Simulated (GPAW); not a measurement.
## 1 ML Co on Mo(001), 2 substrate layers: cost and accuracy of the plane-wave cutoff

Wanted: the cheapest choice of the plane-wave cutoff that holds the magnetic results of 1 ML Co on Mo(001), 2 substrate layers.

Program: GPAW 26.7.0. Level of theory: LDA; plane waves with GPAW's PAW setups, scalar-relativistic. Results are calculated unless marked as measured.

## (1) The starting structure

The cell holds 3 atoms: 2 Mo and 1 Co. Cell: a = 3.147 Å, b = 3.147 Å, c = 16.943 Å, α = 90.0°, β = 90.0°, γ = 90.0°. pseudomorphic film on the substrate's lattice, hard-sphere layer spacings, unrelaxed, 14 A of vacuum. Vacuum lies along c.

Coordinates:

```cif
data_structure
_symmetry_space_group_name_H-M 'P 1'
_symmetry_Int_Tables_number 1
_cell_length_a 3.1468
_cell_length_b 3.1468
_cell_length_c 16.9425
_cell_angle_alpha 90.000
_cell_angle_beta 90.000
_cell_angle_gamma 90.000
_cell_volume 167.77
loop_
_atom_site_label
_atom_site_type_symbol
_atom_site_fract_x
_atom_site_fract_y
_atom_site_fract_z
_atom_site_occupancy
Mo1 Mo 0.00000 0.00000 0.41316 1
Mo2 Mo 0.50000 0.50000 0.50603 1
Co3 Co 0.00000 0.00000 0.58684 1
```

## (2) Rung 1 (250 eV), start ferro +

The ladder starts at a low cutoff and climbs, to see from where on the results stand still.

The input, order1.py:

```python
import json
import numpy as np
from ase import Atoms
from ase.parallel import paropen, parprint
from gpaw import GPAW

atoms = Atoms(['Mo', 'Mo', 'Co'],
    cell=[[3.14683, 0.0, 0.0],
         [0.0, 3.14683, 0.0],
         [0.0, 0.0, 16.942539]],
    scaled_positions=[[0.0, 0.0, 0.413161],
         [0.5, 0.5, 0.506029],
         [0.0, 0.0, 0.586839]],
    pbc=True,
    magmoms=[0.0, 0.0, 2.0])
atoms.calc = GPAW(mode={'name': 'pw', 'ecut': 250},
    xc='LDA',
    kpts={'size': (8, 8, 1), 'gamma': True},
    occupations={'name': 'fermi-dirac', 'width': 0.1},
    convergence={'density': 1e-05, 'energy': 1e-05},
    maxiter=200,
    symmetry={'tolerance': 1e-4},
    txt='order1.txt')
e = atoms.get_potential_energy(force_consistent=True)
res = {'free_energy': e, 'energy_sigma0': atoms.get_potential_energy(), 'fermi_energy': atoms.calc.get_fermi_level()}
res['moments'] = atoms.get_magnetic_moments().tolist()
res['total'] = atoms.get_magnetic_moment()
parprint('site moments (muB):', np.round(res['moments'], 3))
parprint(f"total moment: {res['total']:.3f} muB")
parprint(f'free energy: {e:.6f} eV')
atoms.calc.write('order1.gpw')
with paropen('results.json', 'w') as f:
    json.dump(res, f)
```

Command:

```sh
OMP_NUM_THREADS=1 mpirun -n 2 gpaw python order1.py > order1.log
```

The program printed:

```text
site moments (muB): [ 0.06  -0.01   1.148]
total moment: 1.269 muB
free energy: -27.574312 eV

--- order1.txt ---
Input parameters:
  mode=PW(ecut=250),
  convergence={'density': 1e-05, 'energy': 1e-05},
  kpts=MonkhorstPack(size=(8, 8, 1), gamma=True),
  maxiter=200,
  occupations=Occupations(name='fermi-dirac', width=0.1),
  symmetry=Symmetry(tolerance=0.0001),
  xc=XC(name='LDA')

Diagonalizing LCAO Hamiltonian
Converting LCAO to pw mode
   .-------.
  /|       |
 * |       |
 | |       |
 | |       |
 | |       |
 | |       |
 | |       |
 | |       |
 | |       |
 | |       |
 Co|  Mo   |
 | |       |
 | |       |
 Mo|       |
 | |       |
 | |       |
 | |       |
 | |       |
 | |       |
 | |       |
 | .-------.
 |/       /
 *-------*

Atoms  # Å, Bohr magnetons
|   | symbol |        x |        y |        z |    initial magnetic moments |
|---|--------|----------|----------|----------|-----------------------------|
| 0 |     Mo | 0.000000 | 0.000000 | 6.999996 | ( 0.0000,  0.0000,  0.0000) |
| 1 |     Mo | 1.573415 | 1.573415 | 8.573416 | ( 0.0000,  0.0000,  0.0000) |
| 2 |     Co | 0.000000 | 0.000000 | 9.942543 | ( 0.0000,  0.0000,  2.0000) |

Unit cell  # Å
| periodic |        x |        y |         z |   lengths |    angles |
|----------|----------|----------|-----------|-----------|-----------|
|      yes | 3.146830 | 0.000000 |  0.000000 |  3.146830 | 90.000000 |
|      yes | 0.000000 | 3.146830 |  0.000000 |  3.146830 | 90.000000 |
|      yes | 0.000000 | 0.000000 | 16.942539 | 16.942539 | 90.000000 |

Number of symmetries: 8

BZ-sampling:
  Number of BZ points: 64
  Number of IBZ points: 15

  Monkhorst-Pack size: [8, 8, 1]
  Monkhorst-Pack shift: [0.0625, 0.0625, 0.0]

Plane wave coefficients: 1532
Cutoff: 250.0 eV

Spin-components: 2 (collinear spins)
Bands:           28
Projectors:      18
Spin-degeneracy: 1
Datatype:        complex128

Parallelization:
  kpt:    2
  domain: 1
  band:   1

Density:
  Valence electrons: 37.0
  Components: 2
  Grid points: [12 12 63]
  Charge: 0.0  # |e|

Potential:
  Grid points: [12 12 63]

[... setups left out ...]
Reference energy: -257877.892779  # eV

eigensolver:
  PPCG
  Converge bands: occupied
  niter=2

density mixing:
  MSR1-Mixer
  Pratt-step length: 0.05
  Maximum mixing coefficient: 0.75
  Old densities: 10
  SVD Regularization: 0.005
  Good broyden scale: 1.0
  Trust region scale: 1.0
  Backstep threshold: 4.0
  History deletion threshold: 6.0
  Fourier metric: weight=20.0, sigma=0.015

occupation numbers:
  Fermi-Dirac:
    width: 0.1000  # eV

poisson solver:
  ecut: 2000.0  # eV

xc functional:
  name: None

convergence criteria:
- Maximum integral of absolute [dens]ity change: 1e-05 electrons / valence electron
- Maximum [total energy] change in last 3 cyles: 1e-05 eV / valence electron
- Maximum integral of absolute [eigenst]ate change: 4e-08 eV^2 / valence electron
maximum number of iterations: 200

SCF iterations
|iter     |      energy | eigst |  dens |  magmom |
|---------|-------------|-------|-------|---------|
|iter:   1|       0s |  -33.301287 | -0.10 |       |  +2.0035|
|iter:   2|       1s |  -31.512761 | -0.86 | -0.66 |  +1.9372|
|iter:   3|       2s |  -29.656605 | -1.48 | -0.75 |  +1.9499|
|iter:   4|       3s |  -28.957542 | -2.03 | -0.86 |  +1.9044|
|iter:   5|       4s |  -28.020195 | -1.25 | -0.96 |  +1.7925|
|iter:   6|       5s |  -27.632828 | -1.50 | -1.17 |  +1.7453|
|iter:   7|       6s |  -27.491387 | -1.76 | -1.34 |  +1.6574|
|iter:   8|       7s |  -27.477694 | -2.42 | -1.61 |  +1.6153|
|iter:   9|       8s |  -27.470396 | -3.39 | -1.67 |  +1.5680|
|iter:  10|       9s |  -27.474501 | -3.46 | -1.89 |  +1.4755|
|iter:  11|      10s |  -27.477029 | -3.90 | -2.13 |  +1.4104|
|iter:  12|      11s |  -27.479842 | -3.75 | -2.42 |  +1.3525|
|iter:  13|      12s |  -27.477828 | -4.04 | -2.16 |  +1.3162|
|iter:  14|      13s |  -27.477923 | -4.48 | -2.87 |  +1.2962|
|iter:  15|      14s |  -27.477979c| -5.05 | -2.98 |  +1.2854|
|iter:  16|      15s |  -27.477988c| -5.92 | -3.34 |  +1.2789|
|iter:  17|      16s |  -27.478010c| -6.26 | -3.41 |  +1.2751|
|iter:  18|      17s |  -27.478032c| -6.66 | -3.86 |  +1.2744|
|iter:  19|      18s |  -27.478014c| -6.95 | -3.80 |  +1.2717|
|iter:  20|      20s |  -27.478035c| -7.22 | -4.08 |  +1.2709|
|iter:  21|      21s |  -27.478044c| -7.75c| -4.24 |  +1.2691|
|iter:  22|      21s |  -27.478054c| -7.75c| -4.53 |  +1.2686|
|iter:  23|      22s |  -27.478051c| -7.72c| -4.57 |  +1.2688|
|iter:  24|      22s |  -27.478054c| -8.03c| -4.90 |  +1.2685|
|iter:  25|      23s |  -27.478054c| -8.79c| -5.12c|  +1.2686|

Converged in 25 steps
Energy contributions relative to reference atoms: (reference = -257877.892779)

Energy contributions:
  Kinetic:         -32.680355
  Coulomb:          21.201549
  Zero:              0.564534
  External:          0.000000
  Xc:              -16.467524
  Entropy:          -0.192517
  Spinorbit:         0.000000
  ----------------------------
  Free energy:     -27.574312
  Extrapolated:    -27.478054

dipole moment: (-20.230466, -20.230466, -0.043567)  # |e|*Ang

Total magnetic moment: (0.000000, 0.000000, 1.268618)

Local magnetic moments
|        x |        y |         z |
|----------|----------|-----------|
| 0.000000 | 0.000000 |  0.059926 |  # Mo   0
| 0.000000 | 0.000000 | -0.009633 |  # Mo   1
| 0.000000 | 0.000000 |  1.147625 |  # Co   2

Fermi level: -0.120
Eigenvalues  # (at kpt = [0.000, 0.000, 0.000])
| band index |      eig [eV] | occ [0-1] |      eig [eV] | occ [0-1] |
|------------|---------------|-----------|---------------|-----------|
|          0 |       -61.167 |     1.000 |       -61.163 |     1.000 |
|        ... |               |           |               |           |
|         12 |        -2.231 |     1.000 |        -1.678 |     1.000 |
|         13 |        -1.758 |     1.000 |        -1.046 |     1.000 |
|         14 |        -1.758 |     1.000 |        -0.961 |     1.000 |
|         15 |        -1.725 |     1.000 |        -0.961 |     1.000 |
|         16 |        -1.147 |     1.000 |        -0.440 |     0.961 |
|         17 |        -0.635 |     0.994 |        -0.440 |     0.961 |
|         18 |        -0.635 |     0.994 |        -0.228 |     0.746 |
|         19 |        -0.171 |     0.624 |        -0.100 |     0.450 |
|         20 |         0.102 |     0.098 |         0.410 |     0.005 |
|         21 |         0.315 |     0.013 |         0.559 |     0.001 |
|         22 |         1.741 |     0.000 |         1.850 |     0.000 |
|         23 |         1.741 |     0.000 |         1.850 |     0.000 |
|         24 |         2.519 |     0.000 |         2.624 |     0.000 |
|         25 |         2.871 |     0.000 |         2.948 |     0.000 |
|         26 |         3.864 |     0.000 |         3.941 |     0.000 |
|         27 |         4.173 |     0.000 |         4.197 |     0.000 |

No gap
No difference between direct/indirect transitions
```

It took 27 s on 2 MPI ranks of Arm Neoverse V1, shared host; peak memory 0.36 GiB; 54 s of CPU time.

Spin moment in the augmentation sphere by atom:

```
atom  spin moment in the augmentation sphere (μB)
 Mo1                                         0.06
 Mo2                                        -0.01
 Co3                                         1.15
```

Numbers from this step:

```
magnetization : 1.269 μB
final state   : ferromagnetic
```

After 25 cycles the largest moment stands at 1.15 μB.

## (3) Rung 1 (250 eV), start antiferro q=(1/2,1/2,0) +-

The second start gives the energy difference between the two end states, the quantity that is followed up the ladder. Its q is in fractions of the reciprocal vectors of the first run's cell.

The input, order2.py:

```python
import json
import numpy as np
from ase import Atoms
from ase.parallel import paropen, parprint
from gpaw import GPAW

atoms = Atoms(['Mo', 'Mo', 'Mo', 'Mo', 'Co', 'Co'],
    cell=[[6.29366, 0.0, 0.0],
         [3.14683, 3.14683, 0.0],
         [0.0, 0.0, 16.942539]],
    scaled_positions=[[0.0, 0.0, 0.413161],
         [0.5, 0.0, 0.413161],
         [0.0, 0.5, 0.506029],
         [0.5, 0.5, 0.506029],
         [0.0, 0.0, 0.586839],
         [0.5, 0.0, 0.586839]],
    pbc=True,
    magmoms=[0.0, 0.0, 0.0, 0.0, 2.0, -2.0])
atoms.calc = GPAW(mode={'name': 'pw', 'ecut': 250},
    xc='LDA',
    kpts={'size': (4, 8, 1), 'gamma': True},
    occupations={'name': 'fermi-dirac', 'width': 0.1},
    convergence={'density': 1e-05, 'energy': 1e-05},
    maxiter=200,
    symmetry={'tolerance': 1e-4},
    txt='order2.txt')
e = atoms.get_potential_energy(force_consistent=True)
res = {'free_energy': e, 'energy_sigma0': atoms.get_potential_energy(), 'fermi_energy': atoms.calc.get_fermi_level()}
res['moments'] = atoms.get_magnetic_moments().tolist()
res['total'] = atoms.get_magnetic_moment()
parprint('site moments (muB):', np.round(res['moments'], 3))
parprint(f"total moment: {res['total']:.3f} muB")
parprint(f'free energy: {e:.6f} eV')
atoms.calc.write('order2.gpw')
with paropen('results.json', 'w') as f:
    json.dump(res, f)
```

Command:

```sh
OMP_NUM_THREADS=1 mpirun -n 2 gpaw python order2.py > order2.log
```

The program printed:

```text
UserWarning: Initial realspace grid (24,18,63) inconsistent with symmetries.
UserWarning: Initial realspace grid (24,18,63) inconsistent with symmetries.
UserWarning: Using symmetrized grid: (24,24,63).

UserWarning: Using symmetrized grid: (24,24,63).

site moments (muB): [ 0.19  -0.19   0.     0.     1.537 -1.537]
total moment: -0.000 muB
free energy: -55.311798 eV

--- order2.txt ---
Input parameters:
  mode=PW(ecut=250),
  convergence={'density': 1e-05, 'energy': 1e-05},
  kpts=MonkhorstPack(size=(4, 8, 1), gamma=True),
  maxiter=200,
  occupations=Occupations(name='fermi-dirac', width=0.1),
  symmetry=Symmetry(tolerance=0.0001),
  xc=XC(name='LDA')

Diagonalizing LCAO Hamiltonian
Converting LCAO to pw mode

       Co   MoCo   Mo

       Mo     Mo

Atoms  # Å, Bohr magnetons
|   | symbol |        x |        y |        z |    initial magnetic moments |
|---|--------|----------|----------|----------|-----------------------------|
| 0 |     Mo | 0.000000 | 0.000000 | 6.999996 | ( 0.0000,  0.0000,  0.0000) |
| 1 |     Mo | 3.146830 | 0.000000 | 6.999996 | ( 0.0000,  0.0000,  0.0000) |
| 2 |     Mo | 1.573415 | 1.573415 | 8.573416 | ( 0.0000,  0.0000,  0.0000) |
| 3 |     Mo | 4.720245 | 1.573415 | 8.573416 | ( 0.0000,  0.0000,  0.0000) |
| 4 |     Co | 0.000000 | 0.000000 | 9.942543 | ( 0.0000,  0.0000,  2.0000) |
| 5 |     Co | 3.146830 | 0.000000 | 9.942543 | ( 0.0000,  0.0000, -2.0000) |

Number of symmetries: 4

BZ-sampling:
  Number of BZ points: 32
  Number of IBZ points: 13

  Monkhorst-Pack size: [4, 8, 1]
  Monkhorst-Pack shift: [0.125, 0.0625, 0.0]

Plane wave coefficients: 3044
Cutoff: 250.0 eV

[...]
Converged in 24 steps
Energy contributions relative to reference atoms: (reference = -515755.785558)

Energy contributions:
  Kinetic:         -63.755748
  Coulomb:          41.074355
  Zero:              1.126527
  External:          0.000000
  Xc:              -33.417575
  Entropy:          -0.339358
  Spinorbit:         0.000000
  ----------------------------
  Free energy:     -55.311798
  Extrapolated:    -55.142119

dipole moment: (-104.546034, -40.471546, -0.081528)  # |e|*Ang

Total magnetic moment: (0.000000, 0.000000, -0.000010)

Local magnetic moments
|        x |        y |         z |
|----------|----------|-----------|
| 0.000000 | 0.000000 |  0.190223 |  # Mo   0
| 0.000000 | 0.000000 | -0.190227 |  # Mo   1
| 0.000000 | 0.000000 |  0.000001 |  # Mo   2
| 0.000000 | 0.000000 |  0.000001 |  # Mo   3
| 0.000000 | 0.000000 |  1.536870 |  # Co   4
| 0.000000 | 0.000000 | -1.536875 |  # Co   5

Fermi level: -0.102
Eigenvalues  # (at kpt = [0.000, 0.000, 0.000])
| band index |      eig [eV] | occ [0-1] |      eig [eV] | occ [0-1] |
|------------|---------------|-----------|---------------|-----------|
|          0 |       -61.103 |     1.000 |       -61.103 |     1.000 |
|        ... |               |           |               |           |
|         29 |        -1.219 |     1.000 |        -1.219 |     1.000 |
|         30 |        -1.171 |     1.000 |        -1.171 |     1.000 |
|         31 |        -1.171 |     1.000 |        -1.171 |     1.000 |
|         32 |        -0.645 |     0.996 |        -0.645 |     0.996 |
[...]
|         42 |         1.712 |     0.000 |         1.712 |     0.000 |
|         43 |         1.821 |     0.000 |         1.821 |     0.000 |
|         44 |         1.821 |     0.000 |         1.821 |     0.000 |
|        ... |               |           |               |           |
|         48 |         2.850 |     0.000 |         2.850 |     0.000 |

No gap
No difference between direct/indirect transitions
```

Elapsed: 2.2 min, on 2 MPI ranks; peak memory 0.54 GiB.

Spin moment in the augmentation sphere by atom:

```
atom  spin moment in the augmentation sphere (μB)
 Mo1                                         0.19
 Mo2                                        -0.19
 Mo3                                         0.00
 Mo4                                         0.00
 Co5                                         1.54
 Co6                                        -1.54
```

This step gave:

| Property | Result |
| --- | --- |
| magnetization | 0 μB |
| final state | antiferromagnetic |

This start lies -81.6 meV a seeded atom from the first; its largest moment is 1.54 μB.

## (4) Rung 2 (325 eV), start ferro +

order1.py is the script of step 2 with these lines changed:

```diff
@@ -15,3 +15,3 @@
     magmoms=[0.0, 0.0, 2.0])
-atoms.calc = GPAW(mode={'name': 'pw', 'ecut': 250},
+atoms.calc = GPAW(mode={'name': 'pw', 'ecut': 325},
     xc='LDA',
```

Command:

```sh
OMP_NUM_THREADS=1 mpirun -n 2 gpaw python order1.py > order1.log
```

The program printed:

```text
site moments (muB): [ 0.068 -0.007  1.176]
total moment: 1.314 muB
free energy: -28.771911 eV

--- order1.txt ---
Input parameters:
  mode=PW(ecut=325),
  convergence={'density': 1e-05, 'energy': 1e-05},
  kpts=MonkhorstPack(size=(8, 8, 1), gamma=True),
  maxiter=200,
  occupations=Occupations(name='fermi-dirac', width=0.1),
  symmetry=Symmetry(tolerance=0.0001),
  xc=XC(name='LDA')

Diagonalizing LCAO Hamiltonian
[...]
|         14 |        -1.789 |     1.000 |        -0.969 |     1.000 |
|         15 |        -1.752 |     1.000 |        -0.969 |     1.000 |
[...]
|         24 |         2.491 |     0.000 |         2.600 |     0.000 |
|         25 |         2.816 |     0.000 |         2.901 |     0.000 |
|         26 |         3.851 |     0.000 |         3.934 |     0.000 |
|         27 |         4.266 |     0.000 |         4.288 |     0.000 |

No gap
No difference between direct/indirect transitions

[key lines of the parts left out:]
Free energy:     -28.771911
Converged in 24 steps
dipole moment: (-20.219367, -20.219367, -0.044407)  # |e|*Ang
Fermi level: -0.125
```

The job ended after 35 s (2 MPI ranks; peak memory 0.4 GiB; 70 s of CPU time).

This step gave:

- magnetization: 1.314 μB
- final state: ferromagnetic
- largest moment: 1.176 μB

The largest moment moves by +0.03 μB from rung 1, at 1.3 times its CPU time.

## (5) Rung 2 (325 eV), start antiferro q=(1/2,1/2,0) +-

order2.py is the script of step 3 with these lines changed:

```diff
@@ -18,3 +18,3 @@
     magmoms=[0.0, 0.0, 0.0, 0.0, 2.0, -2.0])
-atoms.calc = GPAW(mode={'name': 'pw', 'ecut': 250},
+atoms.calc = GPAW(mode={'name': 'pw', 'ecut': 325},
     xc='LDA',
```

Command:

```sh
OMP_NUM_THREADS=1 mpirun -n 2 gpaw python order2.py > order2.log
```

The program printed:

```text
UserWarning: Initial realspace grid (27,20,72) inconsistent with symmetries.
UserWarning: Initial realspace grid (27,20,72) inconsistent with symmetries.
UserWarning: Using symmetrized grid: (27,27,72).

UserWarning: Using symmetrized grid: (27,27,72).

site moments (muB): [ 0.197 -0.197 -0.    -0.     1.545 -1.545]
total moment: 0.000 muB
free energy: -57.706529 eV

--- order2.txt ---
Input parameters:
[...]
|         31 |        -1.186 |     1.000 |        -1.186 |     1.000 |
[...]
|         41 |         1.367 |     0.000 |         1.367 |     0.000 |
|         42 |         1.697 |     0.000 |         1.697 |     0.000 |
|         43 |         1.788 |     0.000 |         1.788 |     0.000 |
|        ... |               |           |               |           |
|         48 |         2.834 |     0.000 |         2.834 |     0.000 |

No gap
No difference between direct/indirect transitions

[key lines of the parts left out:]
Free energy:     -57.706529
Converged in 34 steps
dipole moment: (-104.526946, -40.449130, -0.082852)  # |e|*Ang
Fermi level: -0.107
```

Wall time 4.6 min (2 MPI ranks); peak memory 0.65 GiB.

This step gave:

| Property | Result |
| --- | --- |
| magnetization | 0 μB |
| final state | antiferromagnetic |
| largest moment | 1.545 μB |

This start lies -81.4 meV a seeded atom from the first, a change of +0.2 meV since rung 1; its largest moment is 1.55 μB.

## (6) Rung 3 (400 eV), start ferro +

order1.py is the script of step 4 with these lines changed:

```diff
@@ -15,3 +15,3 @@
     magmoms=[0.0, 0.0, 2.0])
-atoms.calc = GPAW(mode={'name': 'pw', 'ecut': 325},
+atoms.calc = GPAW(mode={'name': 'pw', 'ecut': 400},
     xc='LDA',
```

Command:

```sh
OMP_NUM_THREADS=1 mpirun -n 2 gpaw python order1.py > order1.log
```

The program printed:

```text
site moments (muB): [ 0.068 -0.007  1.178]
total moment: 1.314 muB
free energy: -29.089509 eV

--- order1.txt ---
Input parameters:
  mode=PW(ecut=400),
  convergence={'density': 1e-05, 'energy': 1e-05},
  kpts=MonkhorstPack(size=(8, 8, 1), gamma=True),
  maxiter=200,
  occupations=Occupations(name='fermi-dirac', width=0.1),
  symmetry=Symmetry(tolerance=0.0001),
  xc=XC(name='LDA')

Diagonalizing LCAO Hamiltonian
[...]
|         14 |        -1.789 |     1.000 |        -0.970 |     1.000 |
|         15 |        -1.755 |     1.000 |        -0.970 |     1.000 |
[...]
|         24 |         2.487 |     0.000 |         2.595 |     0.000 |
|         25 |         2.818 |     0.000 |         2.903 |     0.000 |
|         26 |         3.851 |     0.000 |         3.934 |     0.000 |
|         27 |         4.247 |     0.000 |         4.269 |     0.000 |

No gap
No difference between direct/indirect transitions

[key lines of the parts left out:]
Free energy:     -29.089509
Converged in 24 steps
dipole moment: (-20.219672, -20.219672, -0.044306)  # |e|*Ang
Fermi level: -0.126
```

Run time: 43 s. Hardware: 2 MPI ranks; peak memory 0.44 GiB.

This step gave:

```
magnetization  : 1.314 μB
final state    : ferromagnetic
largest moment : 1.178 μB
```

The largest moment is that of rung 2, at 1.2 times its CPU time.

[end of part 1 of 2]

[Logs and program files are shortened in this print: banners, set-up blocks, solver, clock and traceback lines can be left out without a mark of their own.]

[Logs are printed without paths, hosts, clocks, repeated set-up lines and the standing remarks that a program may print on its own settings, such as how far it seeks lower states.]

[Hosts, paths, dates, database ids (printed as entryN), source tags and the programs' standing remarks are cut or masked in the printed files.]

[Where a cell is said to come from a database of computed structures, the database is the Materials Project.]
